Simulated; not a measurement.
## Thickness series of a FeCo/CdF2/FeCo junction

How fast does the current through FeCo/CdF2/FeCo fall with each added layer? Both electrodes are FeCo B2(001) sqrt2 x sqrt2; the barrier is CdF2 fluorite(001) (Cd and Cd faces). In the first transport cell, after relaxation, the nearest pair of electrode and barrier is Fe–Cd at 2.91 Å, at a slant, at the lower face and Fe–Cd at 2.91 Å, at a slant, at the upper one. All share a net of side 3.882 Å, which strains the lower electrode by -3.4 % and the barrier by +0.0 %, against typed lattice constants near PBE's. The first steps treat the bulk electrodes alone.

Main program and level: unnamed code; PBE DFT, plane waves, PAW files, in the first sound run; inputs show where later runs differ.

The structure was built from a prototype and need not be the compound's stable phase.

## (1) Starting point

It takes space group P4/mmm (No. 123, tetragonal). The conventional cell has a = 2.745 Å, b = 2.745 Å, c = 2.907 Å, α = 90.00°, β = 90.00°, γ = 90.00°. Nearest to Fe lie 8 Co at 2.42 Å. Nearest to Co lie 8 Fe at 2.42 Å. Farther neighbours are not listed.

## (2) The strained electrode

The electrode is held to the junction's net and relaxed along the normal; its spacing is used for the ideal lead layers.

File input.yaml:

```yaml
crystal:
  lattice:
    - [3.882, 0.0, 0.0]
    - [0.0, 3.882, 0.0]
    - [0.0, 0.0, 2.9065080328]
  atoms:
    - { symbol: Fe, position: [0.0, 0.0, 0.0], spin: 2.4 }
    - { symbol: Fe, position: [0.5, 0.5, 0.0], spin: 2.4 }
    - { symbol: Co, position: [0.5, 0.0, 0.5], spin: 1.7 }
    - { symbol: Co, position: [0.0, 0.5, 0.5], spin: 1.7 }
magnetization:
  spin_polarized: true
kpoints:
  mp_grid: { grid: [10, 10, 11] }
scf:
  occupations: { method: fermi_dirac, width: 0.1 }
  max_iter: 150
hamiltonian:
  xc: pbe
relax:
  f_tol: 0.01
  max_steps: 40
  cell: { fix: [a, b, angles] }
```

Command:

```console
> dft run input.yaml --threads 8 --pin off --max-ram 40960MiB --backend cuda --events-out ev --progress --plain --runs-dir out
```

Numbers of over 12 decimals in the logs are rounded to 6 here.

The program printed:

```text
Engine: dft, aarch64-unknown-linux-gnu
Pseudopotentials: kind: paw
Pseudopotential: Fe, paw, valence charge 16, recommended cutoff 420 eV (normal), Fe.paw
Pseudopotential: Co, paw, valence charge 17, recommended cutoff 420 eV (normal), Co.paw
Functional definition: PBE
  parameter kappa = 0.804
  parameter beta = 0.066725
  exchange = pbe_x(kappa = kappa, mu = beta*pi^2/3)
  correlation = pbe_c(beta = beta)
[...]
Crystal: 4 atoms, lattice volume = 43.801 Å³
Basis set: ecut = 420 eV, 881 PW (Γ), exchange–correlation on 54×54×40 points (8 copies of the dense FFT grid, shifted against one another)
Bands: 45, of which v1, the nominal top of the filled ones, is band 33 counted from 1 (32 counted from 0)
Symmetry: 32 space group operations
Space group: P4/mmm (ITA 123), of the structure as read, at distance tolerance 3.5e-5 Å
Magnetic group: BNS 123.339 (UNI 999), of the structure as read, at distance tolerance 3.5e-5 Å
k-points: 126 of 1100
Non-local potential: Fe, projectors of the file, l = 0: 3, l = 1: 2, l = 2: 3, l = 3: 1
Non-local potential: Co, projectors of the file, l = 0: 3, l = 1: 2, l = 2: 3, l = 3: 1
PAW form: soft (Blöchl's): semilocal exchange-correlation on the pseudo side does not see the compensation charge
PAW one-centre angular grid: Fe, 590 points (default); XC on 64 Gauss nodes
PAW one-centre angular grid: Co, 590 points (default); XC on 64 Gauss nodes
Initial density: superposition of atomic densities (chi_scale 0.1, normalization cell)
Starting moments: Σ|m| = 8.2 μB on 4 of 4 sites
Initial wavefunctions: pseudopotential atomic-orbital guess
[...]
Functional: x = pbe(κ = 0.804, μ = 0.219515), c = pbe(β = 0.066725)
SCF iter   1: F=—  HF=-19212.425835 eV  |F-HF|=—  |Δ(HF+E_count)|=         —  Δρ=1.09e-1 (↑2.76e-2 ↓1.09e-1)  dr2=4.66e0  dr2_m=7.98e-1  M=8.291 μB ∫|m|=8.395 μB  β_m=0.30  ethr=3.10e-3  ⟨swp⟩=5.0  Hψ=36631  notcnv=0  defer=10
Mixer restart at iter 1: flushing history
preconditioner: auto → Kerker (q_TF=auto, 2.921 Å⁻¹)  [metal: Δε(μ)=0.003 eV  Ē_g=8.066 eV  σ=0.100 eV  W_gap=0.01  n_scr=18 (ndim 8)  ℏωp=32.7 eV  f_vac=0.000  D(μ)=4.66/eV (n_scr^D=64)]
spin=Collinear: Kerker preconditioning applied to the charge; magnetization (m = ρ↑ − ρ↓) channel mixes plain (no charge-response kernel on spin).
SCF iter   2: F=—  HF=-19211.020217 eV  |F-HF|=—  |Δ(HF+E_count)|=    1.41e0  Δρ=6.20e-2 (↑2.71e-2 ↓6.20e-2)  dr2=5.07e-1  dr2_m=7.51e-1  M=8.520 μB ∫|m|=8.681 μB  β_m=0.43  ethr=3.10e-3  ⟨swp⟩=2.3  Hψ=19162  notcnv=0  defer=252
[...]
SCF iter   4: F=—  HF=-19213.479457 eV  |F-HF|=—  |Δ(HF+E_count)|=         —  Δρ=2.28e-2 (↑2.23e-2 ↓2.28e-2)  dr2=3.44e-1  dr2_m=8.24e-2  M=8.827 μB ∫|m|=9.259 μB  β_m=0.68  ethr=3.79e-5  ⟨swp⟩=2.5  Hψ=23896  notcnv=0  defer=252
Mixer restart at iter 4: flushing history
SCF iter   5: F=—  HF=-19213.523135 eV  |F-HF|=—  |Δ(HF+E_count)|=   4.37e-2  Δρ=1.50e-2 (↑1.50e-2 ↓1.26e-2)  dr2=1.26e-1  dr2_m=8.09e-3  M=8.812 μB ∫|m|=9.273 μB  β_m=0.60  ethr=3.79e-5  ⟨swp⟩=2.7  Hψ=25354  notcnv=0  defer=252
[...]
SCF iter  15: F=-19213.478597 eV  HF=-19213.478597 eV  |F-HF|=4.26e-10  |Δ(HF+E_count)|=   1.11e-9  Δρ=7.65e-7 (↑3.71e-7 ↓7.65e-7)  dr2=4.61e-10  dr2_m=2.82e-11  M=8.806 μB ∫|m|=9.295 μB  ethr=1.23e-11  ⟨swp⟩=1.6  Hψ=27321  notcnv=0
SCF 1 converged in 15 iterations: F = -19213.478597 eV  dr2 = 4.61e-10
  greatest PAW one-centre occupation: 1.002 electrons in one spin orbital (limit 2), on the Fe atom at site 1 (counted from 0), in its partial waves of l = 1
relax step   1: F+E_penalty+E_count = -19213.47859724 eV  Δ(F+E_penalty+E_count) = +0.000e0 eV  max|allowed force component| = 3.393e-26 eV/Å  Δτ_max = 0.0000 Å  P = +10.665 GPa  Ω = 43.801 Å³  fix = [a, b, alpha, beta, gamma]  reactions: a +12.554, b +12.554 GPa  (15 SCF iters, dr2 threshold 1.00e-7 eV, accepted)
[...]
Crystal: 4 atoms, lattice volume = 44.341 Å³
[...]
Starting moments: Σ|m| = 8.2 μB on 4 of 4 sites; this step starts from the density that it was given
[...]
iter 1 solved again at ethr=8.01e-6 eV; its pass at ethr=3.10e-3 eV (dr2=5.29e-3 eV) is discarded
[...]
SCF 2 converged in 9 iterations: F = -19213.495358 eV  dr2 = 2.64e-7
[...]
SCF 3 converged in 8 iterations: F = -19213.500621 eV  dr2 = 2.60e-7
[...]
SCF 4 converged in 8 iterations: F = -19213.500611 eV  dr2 = 2.47e-8
[...]
SCF 5 converged in 13 iterations: F = -19213.501821 eV  dr2 = 1.55e-12
[...]
SCF 6 converged in 7 iterations: F = -19213.501811 eV  dr2 = 2.14e-8
[...]
SCF 7 converged in 8 iterations: F = -19213.501826 eV  dr2 = 1.97e-11
[...]
SCF converged after 8 iterations
Magnetization: 8.8472 μB (37.4236 up, 28.5764 down)
Absolute magnetization: 9.3650 μB (∫|ρ↑−ρ↓|, with the PAW one-centre terms)
Spin contamination: 0.1570 ħ² per cell (⟨S²⟩ above its minimum at these occupations)
Per-site moments (μB) at R_I (Å): [(2.735502, 1.009364), (2.735502, 1.009364), (1.788227, 1.009364), (1.788227, 1.009364)]
Free energy (F): -19213.501826 eV
Harris-Foulkes:  -19213.501826 eV  (|F-HF|=1.46e-11)
Internal energy: -19213.402311 eV  (E = F + TS)
E sigma→0 (E₀):  -19213.452068 eV
Entropy (-TS):   -0.099515 eV (-24.879 meV/atom)
Fermi energy:    18.826656 eV
--- Per-component energies (eV) ---
  E_band       = -926.369068
  E_kinetic    = 1605.099143
  E_local      = -9871.481645  (includes V_loc(G=0)·N_el)
  E_nonlocal   = 1348.820000
  E_hartree    = 4140.835992
  E_xc         = -553.287047
  E_vxc        = -713.288098  (∫ρ·V_xc dr)
  E_paw        = -5764.853483  (= ΣΔE_a)
  E_vpaw       = -1577.192688  (= ΣTr[D̂ρ^β])
  E_aug_tail   = 0.002020  (compensation charges beyond the density's cutoff)
  E_ewald      = -10118.537291
  E_smearing   = -0.099515  (= −TS)
  E_closure    = -0.000000  (closes the sum)
  Σ components = -19213.501826   (vs F -19213.501826, Δ=0.00e0)
--- Forces (eV/Å), atoms counted from 1 ---
  atom   1  Fe     0.00000000     0.00000000     0.00000000
  atom   2  Fe     0.00000000    -0.00000000     0.00000000
  atom   3  Co    -0.00000000    -0.00000000    -0.00000000
  atom   4  Co    -0.00000000    -0.00000000    -0.00000000
  max |Σ_I F_I| component: 3.16e-28 eV/Å
--- Stress (GPa, compression-positive) ---
        7.496331      -0.000000      -0.000000
       -0.000000       7.496331      -0.000000
       -0.000000      -0.000000       0.002935
  P = ⅓ Tr σ = 4.9985 GPa (49.985 kbar)
--- Band table (eV; the first three rows and the last of 252) ---
  k-point 0 ↑: bands = [... 29 lower, 17.1995, 17.3660, 17.4286, 17.9997, 18.1335, 18.1335, 18.3867, 18.3867, ... 8 higher]
  k-point 1 ↑: bands = [... 29 lower, 17.2008, 17.3587, 17.4300, 17.6912, 17.6912, 17.9590, 18.0226, 18.0226, ... 8 higher]
  k-point 2 ↑: bands = [... 29 lower, 17.0700, 17.1103, 17.2044, 17.3325, 17.4340, 17.7276, 17.7276, 17.8404, ... 8 higher]
  k-point 125 ↓: bands = [... 29 lower, 19.0960, 19.4008, 19.4008, 19.6950, 19.6950, 20.4969, 20.4969, 20.6289, ... 8 higher]
--- Relaxed structure (5 steps of the walk, 5 accepted, 2 SCFs on fresh bases) ---
  F+E_penalty+E_count = -19213.50182559 eV   max|allowed force component| = 1.862e-28 eV/Å   (the final SCF, on the basis selected at the relaxed cell)
  cell:  # Å, volume = 44.9079 Å³
    - [3.882, 0, 0.0]
    - [0, 3.882, 0.0]
    - [0.0, 0.0, 2.979967]
  atoms:
    - { symbol: Fe, position: [0, 0, 0] }
    - { symbol: Fe, position: [0.500000, 0.500000, 0] }
    - { symbol: Co, position: [0.500000, 0, 0.5] }
    - { symbol: Co, position: [0, 0.500000, 0.5] }
```

The job ended after 12 s (1 × NVIDIA GB200 with 8 threads of Arm Neoverse V2, shared host; peak memory 1.2 GiB).

The steps of the relaxation:

| step | energy less that of the first step (eV) | largest force component (eV/Å) | pressure (GPa) | volume (Å³) |
| --- | --- | --- | --- | --- |
| 1 | 0.0000 | 0.0000 | 10.66 | 43.80 |
| 2 | -0.0168 | 0.0000 | 7.80 | 44.34 |
| 3 | -0.0220 | 0.0000 | 5.17 | 44.86 |
| 4 | -0.0220 | 0.0000 | 5.03 | 44.89 |
| 5 | -0.0232 | 0.0000 | 5.07 | 44.89 |
| 6 | -0.0232 | 0.0000 | 5.00 | 44.91 |
| 7 | -0.0232 | 0.0000 | 5.00 | 44.91 |

The log counts 2 steps on a newly chosen plane-wave basis, not all of them marked here; energy and pressure can jump at such steps.

Forces are held to the 32 operations that the run works with; a distortion that breaks them can't arise in this run.

| cell as run | before | after | change |
| --- | --- | --- | --- |
| a (Å) | 3.882 | 3.882 | +0.0 % |
| b (Å) | 3.882 | 3.882 | +0.0 % |
| c (Å) | 2.907 | 2.980 | +2.5 % |
| volume (Å³/atom) | 10.95 | 11.23 | +2.5 % |

The relaxed structure:

```xyz
4
Lattice="3.8820 0.0000 0.0000 0.0000 3.8820 0.0000 0.0000 0.0000 2.9800" Properties=species:S:1:pos:R:3 pbc="T T T"
Fe    0.0000    0.0000    0.0000
Fe    1.9410    1.9410    0.0000
Co    1.9410    0.0000    1.4900
Co    0.0000    1.9410    1.4900
```

This step gave:

| Property | Result |
| --- | --- |
| free energy | -19213.5018 eV |
| Fermi energy | 18.83 eV |
| magnetization | 8.847 μB |
| absolute magnetization | 9.365 μB |
| pressure | 4.999 GPa |

## (3) Relaxing the interfaces

System of this step: FeCo/CdF2/FeCo. The cell holds 26 atoms: 8 Co, 8 Fe, 4 Cd and 6 F. Its edges and angles: a = 3.882 Å, b = 3.882 Å, c = 37.018 Å, α = 90.0°, β = 90.0°, γ = 90.0°. Vacuum lies along c.

Tunnelling depends exponentially on distance, so the interfaces are relaxed first. A short slab in vacuum serves: only the barrier and the layers next to it are taken over, and later cells can add or drop layers in the barrier's middle. The dipole correction removes the field that unlike faces would set up across the vacuum.

File input.yaml:

```yaml
crystal:
  lattice:
    - [3.882, 0.0, 0.0]
    - [0.0, 3.882, 0.0]
    - [0.0, 0.0, 37.0183488809]
  atoms:
    - { symbol: Co, position: [0.5, 0.0, 0.2161090443], spin: 1.7 }
    - { symbol: Co, position: [0.0, 0.5, 0.2161090443], spin: 1.7 }
    - { symbol: Fe, position: [0.0, 0.0, 0.2553667114], spin: 2.4 }
    - { symbol: Fe, position: [0.5, 0.5, 0.2553667114], spin: 2.4 }
    - { symbol: Co, position: [0.5, 0.0, 0.2946243785], spin: 1.7 }
    - { symbol: Co, position: [0.0, 0.5, 0.2946243785], spin: 1.7 }
    - { symbol: Fe, position: [0.0, 0.0, 0.3338820456], spin: 2.4 }
    - { symbol: Fe, position: [0.5, 0.5, 0.3338820456], spin: 2.4 }
    - { symbol: Cd, position: [0.5, 0.0, 0.3887710507] }
    - { symbol: F, position: [0.0, 0.0, 0.4258473672] }
    - { symbol: F, position: [0.5, 0.5, 0.4258473672] }
    - { symbol: Cd, position: [0.0, 0.5, 0.4629236836] }
    - { symbol: F, position: [0.0, 0.0, 0.5] }
    - { symbol: F, position: [0.5, 0.5, 0.5] }
    - { symbol: Cd, position: [0.5, 0.0, 0.5370763164] }
    - { symbol: F, position: [0.0, 0.0, 0.5741526328] }
    - { symbol: F, position: [0.5, 0.5, 0.5741526328] }
    - { symbol: Cd, position: [0.0, 0.5, 0.6112289493] }
    - { symbol: Fe, position: [0.5, 0.5, 0.6661179544], spin: 2.4 }
    - { symbol: Fe, position: [0.0, 0.0, 0.6661179544], spin: 2.4 }
    - { symbol: Co, position: [0.0, 0.5, 0.7053756215], spin: 1.7 }
    - { symbol: Co, position: [0.5, 0.0, 0.7053756215], spin: 1.7 }
    - { symbol: Fe, position: [0.5, 0.5, 0.7446332886], spin: 2.4 }
    - { symbol: Fe, position: [0.0, 0.0, 0.7446332886], spin: 2.4 }
    - { symbol: Co, position: [0.0, 0.5, 0.7838909557], spin: 1.7 }
    - { symbol: Co, position: [0.5, 0.0, 0.7838909557], spin: 1.7 }
magnetization:
  spin_polarized: true
kpoints:
  mp_grid: { grid: [6, 6, 1] }
scf:
  occupations: { method: fermi_dirac, width: 0.1 }
  max_iter: 150
hamiltonian:
  xc: pbe
efield:
  axis: 3
  dipole_correction: true
relax:
  f_tol: 0.04
  max_steps: 60
output:
  forces: true
```

The program printed:

```text
[...]
Crystal: 26 atoms, lattice volume = 557.864 Å³
Basis set: ecut = 420 eV, 11011 PW (Γ), exchange–correlation on 54×54×500 points (8 copies of the dense FFT grid, shifted against one another)
Bands: 252, of which v1, the nominal top of the filled ones, is band 193 counted from 1 (192 counted from 0)
Symmetry: 8 space group operations
k-points: 10 of 36
[...]
Starting moments: Σ|m| = 32.8 μB on 16 of 26 sites
[...]
SCF iter   1: F=—  HF=-114716.386908 eV  |F-HF|=—  |Δ(HF+E_count)|=         —  Δρ=5.59e-2 (↑3.26e-2 ↓5.59e-2)  dr2=5.36e1  dr2_m=3.88e0  M=34.275 μB ∫|m|=34.768 μB  β_m=1.00  ethr=3.10e-3  p=0.000 e·Å  D=3.08e-13 V/Å  ΔV_dip=-0.00 eV  dr2_dipole=2.94e-6  V_vac-E_F(+/−)=7.15/7.15 eV  ⟨swp⟩=7.3  Hψ=21056  notcnv=0  defer=310
[...]
efield: sawtooth ramp at fractional position 0.9500 (placed from the atoms, in the widest stretch of the axis that holds none; the zero of the levels goes with the place), width 0.1000; the density the first Hamiltonian is built on has a dipole p = 0.000 e·Å; the dipole correction subtracts the counter field D = 3.08e-13 V/Å, which shifts the + side's vacuum level by -0.00 eV against the − side's; the planar-averaged density in the ramp window peaks in size at 6.3e-6 e/Å³
[...]
spin=Collinear: LDOS preconditioning applied to the charge; magnetization (m = ρ↑ − ρ↓) channel mixes plain (no charge-response kernel on spin).
SCF iter   2: F=—  HF=-114707.008719 eV  |F-HF|=—  |Δ(HF+E_count)|=    9.38e0  Δρ=1.90e-2 (↑1.90e-2 ↓1.33e-2)  dr2=8.52e0  dr2_m=4.63e-1  M=35.047 μB ∫|m|=36.278 μB  β_m=0.35  ethr=3.10e-3  p=-0.000 e·Å  D=-3.46e-6 V/Å  ΔV_dip=0.00 eV  dr2_dipole=7.33e-7  V_vac-E_F(+/−)=5.76/5.76 eV  ⟨swp⟩=3.0  Hψ=8827  notcnv=0  defer=576
density mixer auto → msr1: a metal under ldos (density of states about μ 1.95 of a free-electron gas's, 174 screened modes)
[...]
SCF 1 converged in 12 iterations: F = -114717.106311 eV  dr2 = 4.80e-6
[...]
relax step   1: F+E_penalty+E_count = -114717.10631099 eV  Δ(F+E_penalty+E_count) = +0.000e0 eV  max|allowed force component| = 9.048e-1 eV/Å  Δτ_max = 0.0000 Å  (12 SCF iters, dr2 threshold 4.00e-5 eV, accepted)
[...]
SCF 2 converged in 9 iterations: F = -114717.273481 eV  dr2 = 1.26e-5
[...]
relax step   2: F+E_penalty+E_count = -114717.27348123 eV  Δ(F+E_penalty+E_count) = -1.672e-1 eV  max|allowed force component| = 5.541e-1 eV/Å  Δτ_max = 0.1592 Å  (9 SCF iters, dr2 threshold 5.12e-5 eV, accepted)
[...]
SCF 3 converged in 10 iterations: F = -114717.337583 eV  dr2 = 6.41e-7
[...]
relax step   3: F+E_penalty+E_count = -114717.33758299 eV  Δ(F+E_penalty+E_count) = -6.410e-2 eV  max|allowed force component| = 8.250e-2 eV/Å  Δτ_max = 0.0596 Å  (10 SCF iters, dr2 threshold 1.92e-5 eV, accepted)
[...]
relax step   4: F+E_penalty+E_count = -114717.34005656 eV  Δ(F+E_penalty+E_count) = -2.474e-3 eV  max|allowed force component| = 4.623e-2 eV/Å  Δτ_max = 0.0158 Å  (11 SCF iters, accepted)
[...]
SCF 5 converged in 9 iterations: F = -114717.340594 eV  dr2 = 4.81e-8
relax step   5: F+E_penalty+E_count = -114717.34059357 eV  Δ(F+E_penalty+E_count) = -5.370e-4 eV  max|allowed force component| = 2.225e-3 eV/Å  Δτ_max = 0.0041 Å  (9 SCF iters, accepted)
[...]
SCF converged after 9 iterations
[...]
Free energy (F): -114717.340594 eV
[...]
Internal energy: -114716.862927 eV  (E = F + TS)
E sigma→0 (E₀):  -114717.101760 eV
Entropy (-TS):   -0.477667 eV (-18.372 meV/atom)
Fermi energy:    6.875960 eV
Dipole field:    D = -0.000003 V/Å  (p = -0.000009 e·Å, saw-weighted, corrected)
Work function:   Φ+ = 4.1515 eV   Φ− = 4.1514 eV
Levels:          The Fermi level and band energies are counted from a zero that moves with the ramp; work functions are not
[...]
--- Forces (eV/Å), atoms counted from 1 ---
  atom   1  Co    -0.00000000     0.00000000    -0.00147674
  atom   2  Co    -0.00000000     0.00000000    -0.00081329
  atom   3  Fe    -0.00000000     0.00000000    -0.00097951
  atom   4  Fe     0.00000000     0.00000000    -0.00097951
  atom   5  Co    -0.00000000     0.00000000     0.00222238
  atom   6  Co     0.00000000     0.00000000     0.00120136
  atom   7  Fe    -0.00000000     0.00000000     0.00153159
  atom   8  Fe     0.00000000     0.00000000     0.00153159
  atom   9  Cd    -0.00000000     0.00000000     0.00077838
  atom  10  F      0.00000000     0.00000000    -0.00012629
  atom  11  F      0.00000000     0.00000000    -0.00012629
  atom  12  Cd    -0.00000000     0.00000000     0.00041779
  atom  13  F     -0.00000000     0.00000000     0.00000027
  atom  14  F     -0.00000000     0.00000000     0.00000027
  atom  15  Cd    -0.00000000     0.00000000    -0.00041872
  atom  16  F      0.00000000     0.00000000     0.00012686
  atom  17  F     -0.00000000     0.00000000     0.00012686
  atom  18  Cd    -0.00000000     0.00000000    -0.00077713
  atom  19  Fe    -0.00000000     0.00000000    -0.00153476
  atom  20  Fe    -0.00000000     0.00000000    -0.00153476
  atom  21  Co    -0.00000000     0.00000000    -0.00222475
  atom  22  Co    -0.00000000     0.00000000    -0.00120281
  atom  23  Fe     0.00000000     0.00000000     0.00098511
  atom  24  Fe     0.00000000     0.00000000     0.00098511
  atom  25  Co     0.00000000     0.00000000     0.00147598
  atom  26  Co    -0.00000000     0.00000000     0.00081232
  max |Σ_I F_I| component: 1.30e-6 eV/Å
--- Relaxed structure (5 steps of the walk, 5 accepted, 0 SCFs on fresh bases) ---
  F+E_penalty+E_count = -114717.34059357 eV   max|allowed force component| = 2.225e-3 eV/Å
  atoms:
    - { symbol: Co, position: [0.500000, 0.0, 0.212836] }
    - { symbol: Co, position: [0, 0.500000, 0.212796] }
    - { symbol: Fe, position: [0, 0.0, 0.249534] }
    - { symbol: Fe, position: [0.500000, 0.500000, 0.249534] }
    - { symbol: Co, position: [0.500000, 0.0, 0.290689] }
    - { symbol: Co, position: [0, 0.500000, 0.290908] }
    - { symbol: Fe, position: [0, 0.0, 0.330407] }
    - { symbol: Fe, position: [0.500000, 0.500000, 0.330407] }
    - { symbol: Cd, position: [0.500000, 0.0, 0.389030] }
    - { symbol: F, position: [0, 0.0, 0.425863] }
    - { symbol: F, position: [0.500000, 0.500000, 0.425863] }
    - { symbol: Cd, position: [0, 0.500000, 0.463030] }
    - { symbol: F, position: [0, 0.0, 0.500000] }
    - { symbol: F, position: [0.500000, 0.500000, 0.500000] }
    - { symbol: Cd, position: [0.500000, 0.0, 0.536970] }
    - { symbol: F, position: [0, 0.0, 0.574137] }
    - { symbol: F, position: [0.500000, 0.500000, 0.574137] }
    - { symbol: Cd, position: [0, 0.500000, 0.610970] }
    - { symbol: Fe, position: [0.500000, 0.500000, 0.669593] }
    - { symbol: Fe, position: [0, 0.0, 0.669593] }
    - { symbol: Co, position: [0, 0.500000, 0.709311] }
    - { symbol: Co, position: [0.500000, 0.0, 0.709092] }
    - { symbol: Fe, position: [0.500000, 0.500000, 0.750466] }
    - { symbol: Fe, position: [0, 0.0, 0.750466] }
    - { symbol: Co, position: [0, 0.500000, 0.787164] }
    - { symbol: Co, position: [0.500000, 0.0, 0.787204] }
```

Elapsed: 19 s, on 1 × NVIDIA GB200 with 8 threads; peak memory 1.5 GiB.

The steps of the relaxation:

| step | energy less that of the first step (eV) | largest force component (eV/Å) |
| --- | --- | --- |
| 1 | 0.0000 | 0.9048 |
| 2 | -0.1672 | 0.5541 |
| 3 | -0.2313 | 0.0825 |
| 4 | -0.2337 | 0.0462 |
| 5 | -0.2343 | 0.0022 |

Forces are held to the 8 operations that the run works with; a distortion that breaks them can't arise in this run.

The atoms that moved most (Å):

| atom | dx | dy | dz | length |
| --- | --- | --- | --- | --- |
| Fe3 | 0.000 | 0.000 | -0.216 | 0.216 |
| Fe4 | 0.000 | 0.000 | -0.216 | 0.216 |
| Fe24 | 0.000 | 0.000 | 0.216 | 0.216 |
| Fe23 | 0.000 | 0.000 | 0.216 | 0.216 |
| Co21 | 0.000 | 0.000 | 0.146 | 0.146 |
| Co5 | 0.000 | 0.000 | -0.146 | 0.146 |
| Co22 | 0.000 | 0.000 | 0.138 | 0.138 |
| Co6 | 0.000 | 0.000 | -0.138 | 0.138 |

This step gave:

```
free energy               : -114717.3406 eV
Fermi energy              : 6.876 eV
magnetization             : 36.20 μB
absolute magnetization    : 38.32 μB
work function, upper face : 4.152 eV
work function, lower face : 4.151 eV
dipole moment             : -9.12e-6 e·Å
dipole field              : -2.96e-6 V/Å
```

The largest force component on a free atom ends at 0.0022 eV/Å. The work functions of the outer faces are 4.15 and 4.15 eV.

(Continued in part 2 of 9.)

[Logs are printed without paths, hosts, clocks, repeated set-up lines and the standing remarks that a program may print on its own settings, such as how far it seeks lower states.]

[Hosts, paths, dates, database ids (printed as entryN), source tags and the programs' standing remarks are cut or masked in the printed files.]
